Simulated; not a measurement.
# Molecular dynamics of amorphous Si (76 atoms), part 2 of 2

Wanted: a short trajectory of amorphous Si (76 atoms) with its pair distributions.

Kohn-Sham DFT, PBE, PAW (set soft_2), plane waves.

The cell: 76 Si. The quench rate of 10 K/ps far exceeds what a furnace or splat quench reaches. The starting topology of bonds comes from the classical model. Sampling is at Γ alone, for a cell whose shortest periodic width is 12 Å.

So far. Step 2 (Dynamics at 600 K): Over the second half of 392 fs the temperature averages 584 K with swings of 57 K r.m.s. The atoms reach a mean square displacement of 0.18 Å² at the end; the farthest move is 1.13 Å. The count of bonds goes from 160 in the first frame to 162 in the last, by one set of cutoffs: 8 pairs passed out of them and 10 came within. The run spans 0.39 ps, too short for its means to be equilibrium values.

## (4) Single point at the last frame

The last frame is solved again with fuller output, to read the electronic structure of a thermally displaced geometry.

input.yaml

```yaml
crystal:
  lattice:
    - [11.5206, 0.0, 0.0]
    - [0.0, 11.5206, 0.0]
    - [0.0, 0.0, 11.5206]
  atoms:
    - { symbol: Si, position: [0.92953, 0.27944, 0.0327] }
    - { symbol: Si, position: [0.64882, 0.37008, 0.12556] }
    - { symbol: Si, position: [0.04477, 0.04889, 0.19721] }
    - { symbol: Si, position: [0.29016, 0.27185, 0.06211] }
    [... 66 atom lines left out ...]
    - { symbol: Si, position: [0.84482, 0.4513, 0.89287] }
    - { symbol: Si, position: [0.31428, 0.5563, 0.4844] }
    - { symbol: Si, position: [0.98626, 0.18401, 0.52536] }
    - { symbol: Si, position: [0.15809, 0.13689, 0.61397] }
    - { symbol: Si, position: [0.6577, 0.81178, 0.62986] }
    - { symbol: Si, position: [0.74568, 0.61522, 0.29178] }
kpoints:
  mp_grid: { grid: [1, 1, 1] }
hamiltonian:
  xc: pbe
scf:
  occupations: { method: fermi_dirac, width: 0.05 }
output:
  forces: true
  stress: true
  populations: intrinsic
  dos:
    method: { smearing: { sigma: 0.08 } }
    de: 0.1
    projected: { site_lists: { Si: [Si] } }
  eigenvalues: true
  write_density: true
  write_potential: true
  volumetric_format: npy
```

Launch:

```console
dft run input.yaml --threads 4 --pin off --max-ram 8192MiB --backend cpu --events-out ev --progress --plain --runs-dir out
```

Numbers of over 12 decimals in the logs are rounded to 6 here.

What it wrote:

```text
[...]
Crystal: 76 atoms, lattice volume = 1529.063 Å³
Basis set: ecut = 420 eV, 29855 PW (Γ), exchange–correlation on 160×160×160 points (8 copies of the dense FFT grid, shifted against one another)
Bands: 228, of which v1, the nominal top of the filled ones, is band 152 counted from 1 (151 counted from 0)
Symmetry: 1 space group operations
[...]
k-points: 1
[...]
SCF iter   1: F=—  HF=-48294.561727 eV  |F-HF|=—  |Δ(HF+E_count)|=         —  Δρ=3.99e-3  dr2=5.95e-1  ethr=1.77e-3  ⟨swp⟩=6.0  Hψ=1063  notcnv=0  defer=33
[...]
SCF iter   9: F=-48294.463848 eV  HF=-48294.463848 eV  |F-HF|=5.03e-9  |Δ(HF+E_count)|=   1.83e-7  Δρ=1.05e-6  dr2=6.67e-8  ethr=3.29e-11  ⟨swp⟩=20.0  Hψ=1955  notcnv=0
SCF 1 converged in 9 iterations: F = -48294.463848 eV  dr2 = 6.67e-8
[...]
SCF converged after 9 iterations
Free energy (F): -48294.463848 eV
[...]
Internal energy: -48294.322759 eV  (E = F + TS)
E sigma→0 (E₀):  -48294.393304 eV
Entropy (-TS):   -0.141089 eV (-1.856 meV/atom)
Fermi energy:    6.348936 eV
[...]
--- Forces (eV/Å), atoms counted from 1 ---
  atom   1  Si    -0.19097776    -0.09946194     0.89735508
  atom   2  Si     0.04295757     0.63791796    -1.09630234
  atom   3  Si     0.33741802     0.78278486     0.58221339
  atom   4  Si     0.96363289     0.51124433     1.05025381
  atom   5  Si     0.48199888     0.38018868    -0.33129990
  atom   6  Si    -0.89910167    -0.69393924    -0.26582497
  atom   7  Si    -0.73931174     0.10810688     0.62847563
  atom   8  Si    -0.22809703     1.02898912    -1.73379790
  atom   9  Si     1.23785239     0.01528865     0.30929380
  atom  10  Si     0.58852182     0.15610764     0.19738134
  atom  11  Si     0.02915518     0.47613725     0.61844306
  atom  12  Si     0.19255513    -0.23652915     0.29720650
  atom  13  Si    -1.23906893     0.50051559    -1.61582206
  atom  14  Si    -0.19760197     0.42969757    -0.08018433
[...]
atom  75  Si     0.81297533    -1.31183481     1.05379521
  atom  76  Si    -1.23614869     0.45671745    -0.03553116
  max |Σ_I F_I| component: 2.25e-5 eV/Å
--- Stress (GPa, compression-positive) ---
       -0.036537      -0.229947       1.468826
       -0.229947      -1.501866       1.439010
        1.468826       1.439010       0.381916
  P = ⅓ Tr σ = -0.3855 GPa (-3.855 kbar)
--- Band table (eV) ---
[...]
--- intrinsic populations: 76 sites ---
  site symbol       q [e]
     0     Si      3.9885
     1     Si      3.9946
     2     Si      3.9509
[...]
75     Si      4.0860
  spilling = 0.000000 (of n_electrons = 304.000000)
```

Elapsed: 18 s, on 4 threads of Intel Xeon Platinum 8259CL at 2.50GHz (Skylake/Cascade Lake), shared host; peak memory 1.4 GiB.

The run gave:

| Quantity | Value |
| --- | --- |
| free energy | -48294.4638 eV |
| free energy per atom | -635.4535 eV/atom |
| SCF cycles | 9 |
| pressure | -0.3855 GPa |
| r.m.s. force component | 0.6654 eV/Å |
| longest force | 2.722 eV/Å |
| Fermi energy | 6.349 eV |
| levels partly filled by over 2 per cent | 2 |

Neighbours are counted within 2.88 Å (Si-Si), the cutoffs taken from the dynamics.

Length of the force by element and coordination:

```
element  coordination  atoms  mean length of the force (eV/Å)  spread   least   most
     Si           all     76                             1.03   0.521  0.0582   2.72
     Si             3      1                            0.831       0   0.831  0.831
     Si             4     57                             1.07   0.532  0.0582   2.72
     Si             5     15                            0.927   0.494   0.426   2.00
     Si             6      3                            0.831   0.361   0.345   1.21
```

Intrinsic-atomic-orbital charges by element and coordination:

```
element  coordination  atoms  mean charge (e)  spread   least    most
     Si           all     76                0  0.0401  -0.133    0.14
     Si             3      1           0.0616       0  0.0616  0.0616
     Si             4     57          -0.0029  0.0338  -0.133  0.0671
     Si             5     15          -0.0021  0.0531  -0.101    0.14
     Si             6      3           0.0444   0.039  0.0138  0.0994
```

States in the cell by windows of 1 eV, zero at the Fermi level; the larger projections on atomic orbitals stand beside the total:

```
from (eV)  to (eV)  total  Si p  Si s
      -13      -12    2.0   0.1   1.9
      -12      -11   12.1   3.3   8.7
      -11      -10   21.1   7.0  14.0
      -10       -9   18.4   6.3  12.0
       -9       -8   18.9   7.1  11.8
       -8       -7   25.6  11.1  14.3
       -7       -6   20.2  11.0   9.0
       -6       -5   19.6  13.3   6.2
       -5       -4   25.8  21.1   4.5
       -4       -3   34.6  29.5   4.7
       -3       -2   44.5  39.8   4.0
       -2       -1   42.1  38.0   3.3
       -1        0   19.9  16.3   2.8
        0        1   24.0  16.3   5.6
        1        2   34.8  23.2   7.3
        2        3   46.0  30.1   7.7
```

The curve was stored every 0.100 eV, coarse against its broadening of 0.08 eV, so these counts are rough.

The levels nearest the highest filled one (over half full), pooled over k-points and spins:

```
level less the highest filled one (eV)  occupation
                                -0.487           2
                                -0.451           2
                                -0.364        2.00
                                -0.306        2.00
                                -0.204        1.99
                                     0        1.38
                                0.0822       0.596
                                 0.238       0.037
                                 0.307       0.009
                                 0.498           0
                                 0.538           0
                                 0.591           0
```

Valence density in the ac plane at fractional y = 0.029, with atoms of Si within 0.2 Å of it. It is the smooth field of the valence electrons, not physical close to the nuclei.

Ten even steps from '_' (0.02 e/Å³) to '@' (0.54 e/Å³), each cell a mean:
```
**==::..____..::--==--::..__________..--**%%%%**--....__..::==**
----....__..::==++++++==::..________..--++%%%%**--..______..::--
::..........--++==::--**++--........::==********==::________....
........::--++%%**--==%%%%**++==----==++**----++++--..______....
--::::::--++##%%%%****%%@@@@**++****++++**++**##**--::....::----
++====++++**##**++----++##**::::++**==----==++++++==----==++++++
****++**####**++::....::==**++++++==::......::::----==**####++++
++++==++####**--..____..--##@@@@**--..________..::--==++####**++
----::--++++==--......::==##@@@@**::..__________....::--========
......::--======--::::==++**++**++--..________________......::::
..____..::==++****++**##%%==..--**==::..____________________....
....____..==****==++%%@@@@##==++##++::..__________________..::::
--::..__..--++==..--####**++======--::....____________..::--==++
++--......::++**++++++==::..........::::::::::::::::::--==++++++
++==::....::--++++==--..__________....::--==++++======++**==::::
##++::......::----::....____________..::==**%%%%##++++++**++==**
%%**==--::--========::....________....--==**%%##**==------++**%%
@@##**********++**##**==--::::::..::::::--======--::......::==##
**--++%%@@@@##++**@@@@##++++++====--::::::::::......______..--**
**--==##%%##**++**%%##******####++==----::::::....________..--**
@@%%**++==------====----====++**++++++++++====--::..______..==##
@@%%++::..................::::----==++####++==**++--......::++##
##**--..________....__________....::==****::::++**--::..::--++##
**++--..______........____________..::==**++++**++--....::==++**
```
Columns run along a (11.5 Å), rows up along c (11.5 Å). Atoms in or near the plane, at fractional coordinates: Si at (0.68, 0.05), Si at (0.26, 0.47), Si at (0.46, 0.76), Si at (0.29, 0.87), Si at (0.45, 0.56), Si at (0.95, 0.38).

Electrostatic potential energy in the ac plane at fractional y = 0.029, with atoms of Si within 0.2 Å of it. With pseudopotentials it is smooth inside the atoms' cores, unlike the true potential.

Ten even steps from '0' (-48 eV) to '9' (10 eV), each cell a mean:
```
88999999988999999999877899999987
99999998534789999999887899999999
99999985100489999998632589999999
99999986200588888997300279999999
99998888656886225898622589999999
78986568899973001699888899998756
58886568999984113799999999987412
68988789999998778999999999998533
89999899999988778999999999999877
99999999999973126899999999999999
99999987778850004899999999999999
99999973115873126899999999999999
89999850003888889999999999999888
68999973126899999999999999997422
37999998788999999999999888986100
58999999999999999999888878897311
88999988889999999999888888999877
65688853468999999999999999999998
20158741258888999999999999999997
10048865578888888889999999999996
64579998899989988889888899999998
88899999999999999998622589999988
68999999999999999997300169999875
57999999999999999998511479999864
```
Columns run along a (11.5 Å; values clipped at the 3rd and 97th percentile), rows up along c (11.5 Å). Atoms in or near the plane, at fractional coordinates: Si at (0.68, 0.05), Si at (0.26, 0.47), Si at (0.46, 0.76), Si at (0.29, 0.87), Si at (0.45, 0.56), Si at (0.95, 0.38).

Intrinsic-atomic-orbital charges run from -0.13 to +0.14 e. Within 0.4 eV of the Fermi level the largest share is Si p (78 % of the projected weight).

A closer look about Si39, which has 5 bonded neighbours where the commonest count for Si is 4: 13 atoms, nearest first, numbered in the order of the input, with positions taken from that point.

```
atom      x      y      z  distance (Å)  bonds  intrinsic-atomic-orbital charge (e)     Fx     Fy  Fz (eV/Å)
Si39   0.00   0.00   0.00          0.00      5                                 0.00  -0.71  -0.22       0.44
 Si4   2.08   0.26  -1.09          2.37      4                                -0.04   0.96   0.51       1.05
Si45  -0.41   2.07   1.15          2.41      4                                 0.03  -0.48  -0.37      -0.79
 Si3  -0.74  -2.31   0.46          2.47      4                                 0.05   0.34   0.78       0.58
 Si1  -2.07   0.35  -1.43          2.54      5                                 0.01  -0.19  -0.10       0.90
Si38   0.47  -0.54   2.57          2.67      5                                -0.02   0.30   0.33       0.20
Si18  -0.95  -0.91  -3.10          3.37      5                                 0.00   0.04  -0.44      -0.46
Si20  -1.64   2.78  -0.98          3.38      5                                -0.03   0.49  -0.39       0.06
Si59   1.46  -3.02   0.81          3.45      4                                 0.01   0.37  -0.03      -0.91
Si13   1.56  -0.47  -3.10          3.50      4                                 0.03  -1.24   0.50      -1.62
Si31   3.19  -1.54   0.41          3.57      4                                -0.02   0.18   0.48      -0.25
Si36  -1.47  -3.23  -1.52          3.86      4                                -0.13   0.88   0.27      -0.78
Si64  -1.78  -2.40   2.60          3.96      4                                 0.02  -0.85   0.06       0.16
```

The column of bonds counts only the pairs Si-Si within 2.88 Å; other neighbours, such as metal atoms beside each other in a compound, aren't counted, and periodic images can show an atom twice.

## (5) Outcome

| Quantity | Value |
| --- | --- |
| mean temperature, second half | 583.9 K |
| temperature swing, second half | 57.27 K |
| free energy per atom | -635.4535 eV/atom |
| pressure | -0.3855 GPa |
| r.m.s. force component | 0.6654 eV/Å |
| wall time of the 2 DFT runs | 17 min |

Over the second half of 392 fs the temperature averages 584 K with swings of 57 K r.m.s. The count of bonds goes from 160 in the first frame to 162 in the last, by one set of cutoffs: 8 pairs passed out of them and 10 came within. The run spans 0.39 ps, too short for its means to be equilibrium values. Counting bonds as in the table, 75 % of Si atoms have 4 bonded neighbours. Counting bands leaves a spacing of only 0.082 eV (at Γ alone), which the smearing bridges: 2 levels are partly filled by over 2 %, so a gap, if any, is small at this level.

**Limits.** The starting topology of bonds comes from the classical model; in DFT 8 of its 160 bonded pairs passed out of the cutoffs and 10 came within them. The pressure of a single frame lacks the kinetic term, about 0.40 GPa here.

Against the measurements quoted at the start:

```
             quantity  measured  this cell  difference  method of the measurement
number of Si about Si       3.9       4.26      +9.3 %          X-ray diffraction
```

The cell differs from the measured neighbour counts by up to 9.3 %. The network comes from the model that made the cell; in DFT 8 of its 160 bonded pairs passed out of the cutoffs and 10 came within them. Our coordination numbers hang on a cutoff, and experiments count neighbours in their own ways.

[Logs are printed without paths, hosts, clocks, repeated set-up lines and the standing remarks that a program may print on its own settings, such as how far it seeks lower states.]

[Hosts, paths, dates, database ids (printed as entryN), source tags and the programs' standing remarks are cut or masked in the printed files.]
